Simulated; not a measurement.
# I(V) of Os(0001) / 4.5 Å / 3 layers Re(0001) / 4.5 Å / Os(0001), part 2 of 2

Does scattering inside the middle film matter for Os(0001) / 4.5 Å / 3 layers Re(0001) / 4.5 Å / Os(0001)?

unnamed code; plane-wave DFT, PBE, PAW files; density and current solved under bias between two reservoirs (Landauer), atoms on ideal sites; PAW set soft_1.

So far. Step 2 (With a voltage probe of 50 meV): The biased cycles converged, and the potential of a lead differs from one period to the next by at most 80 meV, more than the few hundredths of an eV wanted.

## Step 3: Coherent transport alone

The probe is taken away, which leaves coherent transport: elastic scattering and the film's resonances stay, the loss of phase and energy in the film goes, and states bound in the film are filled by rule, by the side they lie on.

File input.yaml:

```yaml
crystal:
  lattice:
    - [2.7341, 0.0, 0.0]
    - [-1.36705, 2.3678000565, 0.0]
    - [0.0, 0.0, 75.0623987427]
  atoms:
    - { symbol: Os, position: [0.3333333333, 0.6666666667, 0.0932557461] }
    - { symbol: Os, position: [0.6666666667, 0.3333333333, 0.1220298066] }
    - { symbol: Os, position: [0.3333333333, 0.6666666667, 0.150803867] }
    - { symbol: Os, position: [0.6666666667, 0.3333333333, 0.1795779275] }
    - { symbol: Os, position: [0.3333333333, 0.6666666667, 0.208351988] }
    - { symbol: Os, position: [0.6666666667, 0.3333333333, 0.2371260484] }
    - { symbol: Os, position: [0.3333333333, 0.6666666667, 0.2659001089] }
    - { symbol: Os, position: [0.6666666667, 0.3333333333, 0.2946741694] }
    - { symbol: Os, position: [0.3333333333, 0.6666666667, 0.3234482298] }
    - { symbol: Os, position: [0.6666666667, 0.3333333333, 0.3522222903] }
    - { symbol: Os, position: [0.3333333333, 0.6666666667, 0.3809963508] }
    - { symbol: Os, position: [0.6666666667, 0.3333333333, 0.4097704112] }
    - { symbol: Re, position: [0.3333333333, 0.6666666667, 0.4697205337] }
    - { symbol: Re, position: [0.6666666667, 0.3333333333, 0.5] }
    - { symbol: Re, position: [0.3333333333, 0.6666666667, 0.5302794663] }
    - { symbol: Os, position: [0.6666666667, 0.3333333333, 0.5902295888] }
    - { symbol: Os, position: [0.3333333333, 0.6666666667, 0.6190036492] }
    - { symbol: Os, position: [0.6666666667, 0.3333333333, 0.6477777097] }
    - { symbol: Os, position: [0.3333333333, 0.6666666667, 0.6765517702] }
    - { symbol: Os, position: [0.6666666667, 0.3333333333, 0.7053258306] }
    - { symbol: Os, position: [0.3333333333, 0.6666666667, 0.7340998911] }
    - { symbol: Os, position: [0.6666666667, 0.3333333333, 0.7628739516] }
    - { symbol: Os, position: [0.3333333333, 0.6666666667, 0.791648012] }
    - { symbol: Os, position: [0.6666666667, 0.3333333333, 0.8204220725] }
    - { symbol: Os, position: [0.3333333333, 0.6666666667, 0.849196133] }
    - { symbol: Os, position: [0.6666666667, 0.3333333333, 0.8779701934] }
    - { symbol: Os, position: [0.3333333333, 0.6666666667, 0.9067442539] }
kpoints:
  mp_grid: { grid: [8, 8, 1] }
hamiltonian:
  xc: pbe
  pseudopotentials: { kind: paw, paw: { folder: soft_1 } }
scf:
  occupations: { method: fermi_dirac, width: 0.1 }
  max_iter: 80
output:
  current_voltage:
    leads: [[5, 7], [20, 22]]
    bias: [0.5]
    kmesh: [16, 16]
    de: 0.036
    electrode_ends: [11, 15]
  write_potential: true
  write_density: true
  volumetric_format: npy
```

Launch:

```
> dft run input.yaml --threads 4 --pin off --max-ram 15360MiB --backend cpu --events-out ev --progress --plain --runs-dir out
```

Numbers of over 12 decimals in the logs are rounded to 6 here.

The program printed:

```text
[...]
Crystal: 27 atoms, lattice volume = 485.939 Å³
Basis set: ecut = 420 eV, 9545 PW (Γ)
Bands: 258, of which v1, the nominal top of the filled ones, is band 215 counted from 1 (214 counted from 0)
Symmetry: 12 space group operations
[...]
k-points: 10 of 64 (time reversal used)
[...]
SCF iter   1: F=—  HF=-305869.091733 eV  |F-HF|=—  |Δ(HF+E_count)|=         —  Δρ=5.59e-2  dr2=5.54e1  ethr=3.10e-3  ⟨swp⟩=7.0  Hψ=9962  notcnv=0  defer=12
[...]
SCF iter  12: F=-305863.352764 eV  HF=-305863.352764 eV  |F-HF|=3.70e-8  |Δ(HF+E_count)|=   3.13e-8  Δρ=1.90e-6  dr2=4.76e-8  ethr=2.33e-11  ⟨swp⟩=8.6  Hψ=9385  notcnv=0
SCF 1 converged in 12 iterations: F = -305863.352764 eV  dr2 = 4.76e-8
[...]
bias +0 V, iteration  1: dr2 2.33e-1 eV, mean Fermi level 19.0342 eV
bias +0 V, iteration  2: dr2 8.61e-3 eV, mean Fermi level 19.0356 eV
bias +0 V, iteration  3: dr2 1.00e-3 eV, mean Fermi level 19.0363 eV
bias +0 V, iteration  4: dr2 8.49e-5 eV, mean Fermi level 19.0367 eV
bias +0 V, iteration  5: dr2 5.12e-6 eV, mean Fermi level 19.0369 eV
bias +0 V, iteration  6: dr2 3.89e-7 eV, mean Fermi level 19.0370 eV
bias +0 V, iteration  7: dr2 9.51e-8 eV, mean Fermi level 19.0370 eV
bias +0.5 V, iteration  1: dr2 4.22e2 eV, mean Fermi level 19.0456 eV
bias +0.5 V, iteration  2: dr2 8.02e1 eV, mean Fermi level 19.0327 eV
bias +0.5 V, iteration  3: dr2 5.63e-1 eV, mean Fermi level 19.0312 eV
bias +0.5 V, iteration  4: dr2 6.45e-3 eV, mean Fermi level 19.0301 eV
bias +0.5 V, iteration  5: dr2 3.66e-4 eV, mean Fermi level 19.0301 eV
bias +0.5 V, iteration  6: dr2 2.94e-4 eV, mean Fermi level 19.0297 eV
bias +0.5 V, iteration  7: dr2 8.92e-6 eV, mean Fermi level 19.0298 eV
bias +0.5 V, iteration  8: dr2 8.60e-7 eV, mean Fermi level 19.0298 eV
bias +0.5 V, iteration  9: dr2 1.35e-7 eV, mean Fermi level 19.0298 eV
bias +0.5 V, iteration 10: dr2 2.05e-8 eV, mean Fermi level 19.0298 eV
transmission: 180 of 1800 steps passed
transmission: 360 of 1800 steps passed
[...]
transmission: 1800 of 1800 steps passed
[...]
SCF converged after 12 iterations
Free energy (F): -305863.352764 eV
[...]
Internal energy: -305862.711955 eV  (E = F + TS)
E sigma→0 (E₀):  -305863.032359 eV
Entropy (-TS):   -0.640809 eV (-23.734 meV/atom)
Fermi energy:    19.028145 eV
[...]
--- Band table (eV; the first three rows and the last of 10) ---
  k-point 0: bands = [... 211 lower, 17.6487, 17.6487, 17.9527, 17.9669, 17.9669, 17.9669, 17.9669, 17.9739, ... 39 higher]
  k-point 1: bands = [... 211 lower, 17.5125, 17.5454, 17.6632, 17.6662, 17.6854, 17.8223, 17.8307, 17.8307, ... 39 higher]
  k-point 2: bands = [... 211 lower, 18.2915, 18.3102, 18.3616, 18.3813, 18.3952, 18.5911, 18.5911, 18.6016, ... 39 higher]
  k-point 9: bands = [... 211 lower, 19.9874, 19.9876, 20.0136, 20.0138, 20.3900, 20.3900, 20.4391, 20.4391, ... 39 higher]
--- Current–voltage curve ---
[...]
electrodes : end at 30.76 and 44.30 Å
  density    : 286 bands, filled at a thermal energy of 1.000e-1 eV; current at 300 K
[...]
+0.5     2.6100e-6           4.3183e-6            2.5958e-6      2.0935e-10     +0.459           3.31e-3           68.7   10
  At 0 V the conductance is 5.6165e-6 S, 8.6757e13 S/m².
  At 0.5 V, more electrons lie in bound states, which couple to no lead and are filled by their side, than have moved since 0 V: before a thin film that holds them the field can be low. See output.current_voltage.electrode_ends.
```

Run time: 9.2 min. Hardware: 4 threads of Arm Neoverse V1, shared host; peak memory 3.3 GiB; 31 min of CPU time.

Numbers from this step:

* conductance at 0 V: 8.68e13 S/m²
* conductance at 0 V per cell: 0.07249 G₀
* current at 0.5 V: 2.61e-6 A
* voltage drop at 0.5 V: 0.4592 V
* I/V at the lowest positive bias, per cell: 0.06737 G₀

Cell area 6.474 Å². The current through one cell, I by bias:

| bias (V) | current through one cell, I (μA) |
| --- | --- |
| 0.000 | 0 |
| 0.500 | 2.61 |

Curves for up to five of the biases; the window between the two Fermi levels is ±V/2. Table of transmission per spin, zone mean by energy, zero at the mean Fermi level; read off at these points:

| energy (eV) | 0 V | 0.5 V |
| --- | --- | --- |
| -0.540 | - | 0.0630 |
| -0.504 | - | 0.0516 |
| -0.468 | - | 0.0432 |
| -0.432 | - | 0.0446 |
| -0.396 | - | 0.0651 |
| -0.360 | - | 0.0528 |
| -0.324 | - | 0.0677 |
| -0.288 | 0.0716 | 0.0649 |
| -0.252 | 0.0683 | 0.0540 |
| -0.216 | 0.0709 | 0.0560 |
| -0.180 | 0.101 | 0.0603 |
| -0.144 | 0.0849 | 0.0596 |
| -0.108 | 0.0710 | 0.0716 |
| -0.072 | 0.0999 | 0.0711 |
| -0.036 | 0.0933 | 0.0619 |
| 0.000 | 0.0679 | 0.0998 |
| 0.036 | 0.0606 | 0.108 |
| 0.072 | 0.0553 | 0.0602 |
| 0.108 | 0.0465 | 0.0556 |
| 0.144 | 0.0484 | 0.0576 |
| 0.180 | 0.0427 | 0.0665 |
| 0.216 | 0.0446 | 0.0836 |
| 0.252 | 0.0607 | 0.0815 |
| 0.288 | 0.0710 | 0.0511 |
| 0.324 | - | 0.0467 |
| 0.360 | - | 0.0523 |
| 0.396 | - | 0.0636 |
| 0.432 | - | 0.0531 |
| 0.468 | - | 0.0573 |
| 0.504 | - | 0.0566 |
| 0.540 | - | 0.0566 |

Table of open channels of the leads at 0 V, zone mean by energy, zero at the Fermi level:

| energy (eV) | channels left | channels right |
| --- | --- | --- |
| -0.288 | 1.31 | 1.31 |
| -0.252 | 1.34 | 1.34 |
| -0.216 | 1.34 | 1.34 |
| -0.180 | 1.24 | 1.24 |
| -0.144 | 1.24 | 1.24 |
| -0.108 | 1.24 | 1.24 |
| -0.072 | 1.20 | 1.20 |
| -0.036 | 1.20 | 1.20 |
| 0.000 | 1.20 | 1.20 |
| 0.036 | 1.19 | 1.19 |
| 0.072 | 1.21 | 1.21 |
| 0.108 | 1.21 | 1.21 |
| 0.144 | 1.17 | 1.17 |
| 0.180 | 1.17 | 1.17 |
| 0.216 | 1.14 | 1.14 |
| 0.252 | 1.12 | 1.12 |
| 0.288 | 1.14 | 1.14 |

The Hartree potential energy less that at 0 V, planar mean, 0.5 V by z:

| z (Å) | Hartree potential energy less that at 0 V, planar mean, 0.5 V (eV) |
| --- | --- |
| 0.0 | -0.00874 |
| 2.5 | 0.112 |
| 5.0 | 0.225 |
| 7.5 | 0.243 |
| 10.0 | 0.243 |
| 12.5 | 0.240 |
| 15.0 | 0.235 |
| 17.5 | 0.228 |
| 20.0 | 0.224 |
| 22.5 | 0.218 |
| 25.0 | 0.217 |
| 27.5 | 0.217 |
| 30.0 | 0.218 |
| 32.5 | 0.192 |
| 35.0 | 0.0819 |
| 37.5 | 0.0269 |
| 40.0 | 0.0527 |
| 42.5 | -0.176 |
| 45.0 | -0.240 |
| 47.5 | -0.238 |
| 50.0 | -0.240 |
| 52.5 | -0.240 |
| 55.0 | -0.242 |
| 57.5 | -0.244 |
| 60.0 | -0.249 |
| 62.5 | -0.254 |
| 65.0 | -0.257 |
| 67.5 | -0.258 |
| 70.0 | -0.240 |
| 72.5 | -0.131 |

The conductance at 0 V is 8.7e13 S/m², 5.1 % under the 9.1e13 S/m² of the last finished run.

## Step 4: Results

```yaml
conductance_at_0_v_with_the_probe: 9.1e13 S/m²
current_density_at_0p5_v_with_the_probe: 4.64e13 A/m²
voltage_drop_at_0p5_v_with_the_probe: 0.453 V
```

In words: With the voltage probe the junction passes 4.6e13 A/m² at 0.5 V and has a conductance of 9.1e13 S/m² at 0 V. With 0.076 G0 per surface cell the junction lies between tunnelling and contact. 90.5 % of the bias falls between the cuts in the two leads at 0.5 V, the rest at the reservoirs. The leads' potential fails to repeat by up to 80 meV, more than the few hundredths of an eV wanted. On every other k-point the current with the probe differs by up to 40 % (at 0.5 V), so the mesh isn't converged. On every other k-point the current without the probe differs by up to 65 % (at 0.5 V), so these currents give the order of magnitude alone. With the voltage probe the current at 0.5 V is 1.15 times that of coherent transport alone, a difference no larger than the currents' own change on the half mesh. Spin-orbit coupling is left out, which matters for Os and Re. Re(0001) is compressed by 0.97 % in plane to fit Os(0001), at its own atomic volume.

[Logs are printed without paths, hosts, clocks, repeated set-up lines and the standing remarks that a program may print on its own settings, such as how far it seeks lower states.]

[Hosts, paths, dates, database ids (printed as entryN), source tags and the programs' standing remarks are cut or masked in the printed files.]
